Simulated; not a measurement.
# CuSe in the rock-salt structure: does it carry moments?

Several magnetic starts are tried on CuSe in the rock-salt structure.

Calculated with an electronic-structure code; PBEsol with U = 6.6 eV on Cu d; plane waves, collinear spin, no spin–orbit coupling.

### Step 1. The structure

It takes space group Fm-3m (No. 225, cubic). The conventional cell has a = 5.186 Å, b = 5.186 Å, c = 5.186 Å, α = 90.00°, β = 90.00°, γ = 90.00°. Nearest to Cu lie 6 Se at 2.59 Å. Nearest to Se lie 6 Cu at 2.59 Å. rocksalt prototype, lattice guessed from radii. Farther neighbours and most contacts between anions are not listed.

Structure file:

```cif
data_structure
_symmetry_space_group_name_H-M 'P 1'
_symmetry_Int_Tables_number 1
_cell_length_a 3.6669
_cell_length_b 3.6669
_cell_length_c 3.6669
_cell_angle_alpha 60.000
_cell_angle_beta 60.000
_cell_angle_gamma 60.000
_cell_volume 34.86
loop_
_atom_site_label
_atom_site_type_symbol
_atom_site_fract_x
_atom_site_fract_y
_atom_site_fract_z
_atom_site_occupancy
Cu1 Cu 0.00000 0.00000 0.00000 1
Se2 Se 0.50000 0.50000 0.50000 1
```

This cell was built for the study (rocksalt prototype, lattice guessed from radii), not taken from an experiment; the compound need not form in this structure.

The cell was relaxed beforehand under PBE with U = 6.9 eV on Cu d, from parallel moments.

### Step 2. A first run with parallel moments

One run in the crystal's own cell, under PBEsol with U = 6.6 eV on Cu d, shows which elements keep a moment. Transition or f elements with 0.3 μB or more enter the spin model; moments induced on other atoms do not.

Input file input.yaml:

```yaml
crystal:
  lattice:
    - [0.0, 2.5928740734, 2.5928740734]
    - [2.5928740734, 0.0, 2.5928740734]
    - [2.5928740734, 2.5928740734, 0.0]
  atoms:
    - { symbol: Cu, position: [0.0, 0.0, 0.0], spin: 1.0 }
    - { symbol: Se, position: [0.5, 0.5, 0.5] }
magnetization:
  spin_polarized: true
kpoints:
  mp_grid: { grid: [9, 9, 9] }
hamiltonian:
  xc: pbesol
  hubbard: { sites: [{ species: Cu, l: d, u_eff: 6.6 }] }
scf:
  occupations: { method: fermi_dirac, width: 0.05 }
output:
  eigenvalues: true
```

On the command line:

```
$ dft run input.yaml --threads 1 --pin off --max-ram 3072MiB --backend cpu --events-out ev --progress --plain --runs-dir out
```

Numbers of over 12 decimals in the logs are rounded to 6 here.

The log of the run:

```text
Cu: projections on atomic orbitals take those of the free atom [Ne] 3s2 3p6 3d10 4s1, of charge +0.00 (hamiltonian.pseudopotentials.projection_atoms); the dataset's partial waves leave at most 2.0e-6 of an orbital's norm unspanned inside its sphere
Se: projections on atomic orbitals take those of the free atom [Ar] 3d10 4s2 4p4, of charge +0.00 (hamiltonian.pseudopotentials.projection_atoms); the dataset's partial waves leave at most 2.3e-6 of an orbital's norm unspanned inside its sphere
Engine: dft, aarch64-unknown-linux-gnu
Pseudopotentials: kind: paw
Pseudopotential: Cu, paw, valence charge 19, recommended cutoff 420 eV (normal), Cu.paw
Pseudopotential: Se, paw, valence charge 16, recommended cutoff 420 eV (normal), Se.paw
Functional definition: PBEsol
  exchange = pbesol_x
  correlation = pbesol_c
Crystal: 2 atoms, lattice volume = 34.864 Å³
Basis set: ecut = 420 eV, 701 PW (Γ)
Bands: 22, of which v1, the nominal top of the filled ones, is band 18 counted from 1 (17 counted from 0)
Symmetry: 48 space group operations
Space group: Fm-3m (ITA 225), of the structure as read, at distance tolerance 3.3e-5 Å
Magnetic group: BNS 225.116 (UNI 1618), of the structure as read, at distance tolerance 3.3e-5 Å
k-points: 35 of 729
Non-local potential: Cu, projectors of the file, l = 0: 3, l = 1: 2, l = 2: 3, l = 3: 1
Non-local potential: Se, projectors of the file, l = 0: 2, l = 1: 2, l = 2: 3, l = 3: 1
PAW form: soft (Blöchl's): semilocal exchange-correlation on the pseudo side does not see the compensation charge
PAW frozen core: Cu, regenerated for the run's functional, and the local potential with it (the file was generated under x = pbe(κ = 0.804, μ = 0.219515), c = pbe(β = 0.066725))
PAW frozen core: Se, regenerated for the run's functional, and the local potential with it (the file was generated under x = pbe(κ = 0.804, μ = 0.219515), c = pbe(β = 0.066725))
PAW one-centre angular grid: Cu, 590 points (default); XC on 64 Gauss nodes
PAW one-centre angular grid: Se, 590 points (default); XC on 64 Gauss nodes
Initial density: superposition of atomic densities (chi_scale 0.1, normalization cell)
Starting moments: Σ|m| = 1 μB on 1 of 2 sites
Initial wavefunctions: pseudopotential atomic-orbital guess
Functional: x = pbesol(κ = 0.804, μ = 0.123457), c = pbesol(β = 0.046)
SCF iter   1: F=—  HF=-12012.446871 eV  |F-HF|=—  |Δ(HF+E_count)|=         —  Δρ=1.10e-1 (↑1.10e-1 ↓1.51e-2)  dr2=2.82e0  dr2_m=1.14e0  M=0.309 μB ∫|m|=0.329 μB  β_m=0.30  ethr=3.10e-3  ⟨swp⟩=5.1  Hψ=6436  notcnv=0
preconditioner: auto → Kerker (q_TF=auto, 2.730 Å⁻¹)  [metal: Δε(μ)=0.009 eV  Ē_g=10.917 eV  σ=0.050 eV  W_gap=0.04  n_scr=14 (ndim 8)  ℏωp=25.9 eV  f_vac=0.000  D(μ)=1.53/eV (n_scr^D=14)]
[...]
SCF iter  13: F=-12012.272568 eV  HF=-12012.272568 eV  |F-HF|=2.76e-8  |Δ(HF+E_count)|=   6.47e-7  Δρ=1.09e-5 (↑1.09e-5 ↓1.04e-5)  dr2=4.60e-8  dr2_m=1.43e-8  M=0.000 μB ∫|m|=0.000 μB  β_m=0.92  ethr=1.49e-10  ⟨swp⟩=1.2  Hψ=4709  notcnv=0
iter 14 did not close the SCF: its close was put off for a magnetic moment that had not settled (scf_convergence_deferred on its scf_iter line)
SCF iter  14: F=-12012.272568 eV  HF=-12012.272568 eV  |F-HF|=1.06e-8  |Δ(HF+E_count)|=   5.66e-8  Δρ=2.54e-6 (↑1.94e-6 ↓2.54e-6)  dr2=2.97e-9  dr2_m=2.02e-10  M=0.000 μB ∫|m|=0.000 μB  β_m=0.76  ethr=1.31e-10  ⟨swp⟩=1.1  Hψ=4308  notcnv=0
SCF iter  15: F=-12012.272568 eV  HF=-12012.272568 eV  |F-HF|=1.82e-12  |Δ(HF+E_count)|=   4.74e-9  Δρ=3.03e-7 (↑2.97e-7 ↓3.03e-7)  dr2=3.80e-11  dr2_m=1.83e-11  M=-0.000 μB ∫|m|=0.000 μB  ethr=8.49e-12  ⟨swp⟩=1.6  Hψ=4379  notcnv=0
SCF 1 converged in 15 iterations: F = -12012.272568 eV  dr2 = 3.80e-11
[...]
WARN: the starting moments were not kept: the SCF closed with an absolute magnetisation of 6.4e-6 μB, where they sum to 1 μB in size (1 site). That is at most 0.1 of that sum. Measured as dr2_m measures the in/out step, that magnetisation stands 1.2e-11 eV from none, at or under the dr2_threshold of 1.0e-7 eV: it is no larger than a step whose dr2_m would equal this threshold. The system may hold no moment; this SCF  [...]
SCF converged after 15 iterations
Magnetization: -0.0000 μB (17.5000 up, 17.5000 down)
Absolute magnetization: 0.0000 μB (∫|ρ↑−ρ↓|, with the PAW one-centre terms)
Spin contamination: 0.0000 ħ² per cell (⟨S²⟩ above its minimum at these occupations)
Per-site moments (μB) at R_I (Å): [(-8.062611102127403e-7, 1.069561), (-2.8457234423549884e-6, 1.069561)]
Free energy (F): -12012.272568 eV
Harris-Foulkes:  -12012.272568 eV  (|F-HF|=1.82e-12)
Internal energy: -12012.260366 eV  (E = F + TS)
E sigma→0 (E₀):  -12012.266467 eV
Entropy (-TS):   -0.012201 eV (-6.101 meV/atom)
Fermi energy:    11.073973 eV
--- Per-component energies (eV) ---
  E_band       = -802.515482
  E_kinetic    = 418.148403
  E_local      = -6865.365939  (includes V_loc(G=0)·N_el)
  E_nonlocal   = -186.513602
  E_hartree    = 3163.743716
  E_xc         = -190.020436
  E_vxc        = -210.447917  (∫ρ·V_xc dr)
  E_hubbard    = 0.597751  (on-site DFT+U / exact-exchange correction)
  E_vhub       = -31.183648  (the Hubbard potential's part of the band-sum identity)
  E_paw        = -3506.627626  (= ΣΔE_a)
  E_vpaw       = -254.639612  (= ΣTr[D̂ρ^β])
  E_aug_tail   = -0.000358  (compensation charges beyond the density's cutoff)
  E_ewald      = -4847.436927
  E_core_change = 1.214653  (= ΣΔE_core)
  E_smearing   = -0.012201  (= −TS)
  E_closure    = -0.000000  (closes the sum)
  Σ components = -12012.272568   (vs F -12012.272568, Δ=0.00e0)
--- Band table (eV; the first three rows and the last of 70) ---
  k-point 0 ↑: bands = [... 14 lower, 6.6761, 10.9449, 10.9449, 10.9449, 13.9884, 21.0160, 21.0160, 21.0160]
  k-point 1 ↑: bands = [... 14 lower, 6.6099, 9.9156, 11.0732, 11.0732, 14.9653, 20.0119, 20.9048, 20.9048]
  k-point 2 ↑: bands = [... 14 lower, 6.6236, 8.4601, 11.3912, 11.3912, 15.9695, 19.4742, 19.6589, 19.6589]
  k-point 34 ↓: bands = [... 14 lower, 7.2468, 7.9082, 8.1871, 9.0830, 15.9329, 18.6784, 19.6449, 21.0889]
Occupation matrices written to <dir>
```

Elapsed: 6.5 s, on 1 thread of Arm Neoverse V1, shared host; peak memory 0.33 GiB.

The column dr2 measures how far the density is from self-consistency, as an energy; F and HF (Harris–Foulkes) agree once it is small.

No atom keeps a moment above 0.05 μB.

The run ends non-magnetic; no element reaches 0.3 μB.

### Step 3. Parallel start

The parallel start is run again with a narrower occupation width, which is kinder to small moments.

Changes to input.yaml since step 2:

```diff
@@ -16,3 +16,3 @@
 scf:
-  occupations: { method: fermi_dirac, width: 0.05 }
+  occupations: { method: fermi_dirac, width: 0.04 }
 output:
```

The log of the run:

```text
[...]
Crystal: 2 atoms, lattice volume = 34.864 Å³
Basis set: ecut = 420 eV, 701 PW (Γ)
Bands: 22, of which v1, the nominal top of the filled ones, is band 18 counted from 1 (17 counted from 0)
Symmetry: 48 space group operations
[...]
k-points: 35 of 729
[...]
Starting moments: Σ|m| = 1 μB on 1 of 2 sites
[...]
SCF iter   1: F=—  HF=-12012.444669 eV  |F-HF|=—  |Δ(HF+E_count)|=         —  Δρ=1.10e-1 (↑1.10e-1 ↓1.51e-2)  dr2=2.82e0  dr2_m=1.14e0  M=0.306 μB ∫|m|=0.327 μB  β_m=0.30  ethr=3.10e-3  ⟨swp⟩=5.2  Hψ=6525  notcnv=0
[...]
SCF iter  16: F=-12012.270240 eV  HF=-12012.270240 eV  |F-HF|=1.82e-12  |Δ(HF+E_count)|=  1.00e-10  Δρ=1.31e-7 (↑1.24e-7 ↓1.31e-7)  dr2=2.41e-11  dr2_m=8.05e-13  M=0.000 μB ∫|m|=0.000 μB  ethr=1.00e-12  ⟨swp⟩=1.7  Hψ=4221  notcnv=0
SCF 1 converged in 16 iterations: F = -12012.270240 eV  dr2 = 2.41e-11
[...]
SCF converged after 16 iterations
Magnetization: 0.0000 μB (17.5000 up, 17.5000 down)
Absolute magnetization: 0.0000 μB (∫|ρ↑−ρ↓|, with the PAW one-centre terms)
[...]
Per-site moments (μB) at R_I (Å): [(1.823670886270183e-7, 1.069561), (-6.92731820120226e-8, 1.069561)]
Free energy (F): -12012.270240 eV
[...]
Internal energy: -12012.261346 eV  (E = F + TS)
E sigma→0 (E₀):  -12012.265793 eV
Entropy (-TS):   -0.008894 eV (-4.447 meV/atom)
Fermi energy:    11.070499 eV
[...]
--- Band table (eV; the first three rows and the last of 70) ---
  k-point 0 ↑: bands = [... 14 lower, 6.6770, 10.9444, 10.9444, 10.9444, 13.9883, 21.0160, 21.0160, 21.0160]
  k-point 1 ↑: bands = [... 14 lower, 6.6107, 9.9153, 11.0728, 11.0728, 14.9651, 20.0119, 20.9048, 20.9048]
  k-point 2 ↑: bands = [... 14 lower, 6.6246, 8.4601, 11.3909, 11.3909, 15.9694, 19.4741, 19.6589, 19.6589]
  k-point 34 ↓: bands = [... 14 lower, 7.2476, 7.9086, 8.1872, 9.0831, 15.9328, 18.6784, 19.6448, 21.0887]
Occupation matrices written to <dir>
```

Wall time 6.3 s (1 thread); peak memory 0.33 GiB.

No atom keeps a moment above 0.05 μB.

The run ends non-magnetic.

### Step 4. Compensated q=(0,0,1/2) +− start

Some crystals lose a parallel moment but keep an opposed one, so this pattern is tried.

input.yaml, the sections that differ from step 3:

```yaml
crystal:
  lattice:
    - [0.0, 2.5928740734, 2.5928740734]
    - [2.5928740734, 0.0, 2.5928740734]
    - [5.1857481468, 5.1857481468, 0.0]
  atoms:
    - { symbol: Cu, position: [0.0, 0.0, 0.0], spin: 1.0 }
    - { symbol: Cu, position: [0.0, 0.0, 0.5], spin: -1.0 }
    - { symbol: Se, position: [0.5, 0.5, 0.25] }
    - { symbol: Se, position: [0.5, 0.5, 0.75] }
kpoints:
  mp_grid: { grid: [10, 10, 5] }
output:
  eigenvalues: true
  write_density: true
  write_potential: true
  elf: true
  volumetric_format: npy
# magnetization, hamiltonian, scf: as in step 3
```

The log of the run:

```text
[...]
Crystal: 4 atoms, lattice volume = 69.728 Å³
Basis set: ecut = 420 eV, 1401 PW (Γ)
Bands: 44, of which v1, the nominal top of the filled ones, is band 35 counted from 1 (34 counted from 0)
Symmetry: 12 space group operations
[...]
k-points: 58 of 500
[...]
Starting moments: Σ|m| = 2 μB on 2 of 4 sites
[...]
k-point 1 ↑: bands = [... 31 lower, 10.0724, 11.0537, 11.0537, 11.9398, 11.9398, 14.8259, 15.5156, 17.8692, ... 5 higher]
  k-point 2 ↑: bands = [... 31 lower, 8.7135, 11.3214, 11.3214, 11.6542, 11.6542, 15.8694, 15.9106, 18.7265, ... 5 higher]
  k-point 57 ↓: bands = [... 31 lower, 8.0181, 8.4021, 8.4067, 9.2778, 11.2219, 15.3822, 16.1134, 18.2871, ... 5 higher]
Occupation matrices written to <dir>
[key lines of the parts left out:]
SCF converged after 15 iterations
Magnetization: 0.0000 μB (35.0000 up, 35.0000 down)
Free energy (F): -24024.572854 eV
Fermi energy:    11.134094 eV
```

Elapsed: 21 s, on 1 thread; peak memory 0.54 GiB.

No atom keeps a moment above 0.05 μB.

The run ends non-magnetic.

### Step 5. Compensated q=(0,1/2,1/2) +− start

Some crystals lose a parallel moment but keep an opposed one, so this pattern is tried.

This run holds the same structure in another cell (b 3.667 → 7.334 Å, c 7.334 → 6.351 Å, α 60.0 → 30.0°, β 60.0 → 54.7°).

input.yaml, the sections that differ from step 4:

```yaml
crystal:
  lattice:
    - [0.0, 2.5928740734, 2.5928740734]
    - [5.1857481468, 0.0, 5.1857481468]
    - [5.1857481468, 2.5928740734, 2.5928740734]
  atoms:
    - { symbol: Cu, position: [0.0, 0.0, 0.0], spin: 1.0 }
    - { symbol: Cu, position: [0.0, 0.5, 0.0], spin: -1.0 }
    - { symbol: Se, position: [0.5, 0.0, 0.5] }
    - { symbol: Se, position: [0.5, 0.5, 0.5] }
kpoints:
  mp_grid: { grid: [9, 9, 9] }
output:
  eigenvalues: true
# magnetization, hamiltonian, scf: as in step 4
```

The log of the run:

```text
[...]
Crystal: 4 atoms, lattice volume = 69.728 Å³
Basis set: ecut = 420 eV, 1393 PW (Γ)
Bands: 44, of which v1, the nominal top of the filled ones, is band 35 counted from 1 (34 counted from 0)
Symmetry: 16 space group operations
[...]
k-points: 75 of 729
[...]
Starting moments: Σ|m| = 2 μB on 2 of 4 sites
[...]
k-point 1 ↑: bands = [... 31 lower, 8.6718, 9.2545, 9.9138, 11.0693, 11.0726, 12.9861, 14.9642, 17.7152, ... 5 higher]
  k-point 2 ↑: bands = [... 31 lower, 8.4599, 9.2736, 10.0934, 11.3881, 11.3909, 14.3296, 15.9686, 18.5596, ... 5 higher]
  k-point 74 ↓: bands = [... 31 lower, 7.9105, 8.0415, 8.1867, 9.0834, 9.2008, 15.8072, 15.9327, 18.6799, ... 5 higher]
Occupation matrices written to <dir>
[key lines of the parts left out:]
SCF converged after 15 iterations
Magnetization: 0.0000 μB (35.0000 up, 35.0000 down)
Free energy (F): -24024.553968 eV
Fermi energy:    11.048610 eV
```

Run time: 25 s. Hardware: 1 thread; peak memory 0.63 GiB.

No atom keeps a moment above 0.05 μB.

The run ends non-magnetic.

### Step 6. Summary of results

| Item | Value |
| --- | --- |
| start “parallel +” | non-magnetic |
| start “compensated q=(0,0,1/2) +−” | non-magnetic |
| start “compensated q=(0,1/2,1/2) +−” | non-magnetic |

**Reading.** CuSe in the rock-salt structure keeps no moment at this level from any start that finished. In an undistorted cell degenerate orbitals stay equally filled, which can quench a moment that a distorted cell would keep. The cell was built from a prototype and relaxed; a distortion that needs a larger cell, or another structure that the compound may prefer, is not captured.

[Logs and program files are shortened in this print: banners, set-up blocks, solver, clock and traceback lines can be left out without a mark of their own.]

[Logs are printed without paths, hosts, clocks, repeated set-up lines and the standing remarks that a program may print on its own settings, such as how far it seeks lower states.]

[Hosts, paths, dates, database ids (printed as entryN), source tags and the programs' standing remarks are cut or masked in the printed files.]

[Where a cell is said to come from a database of computed structures, the database is the Materials Project.]
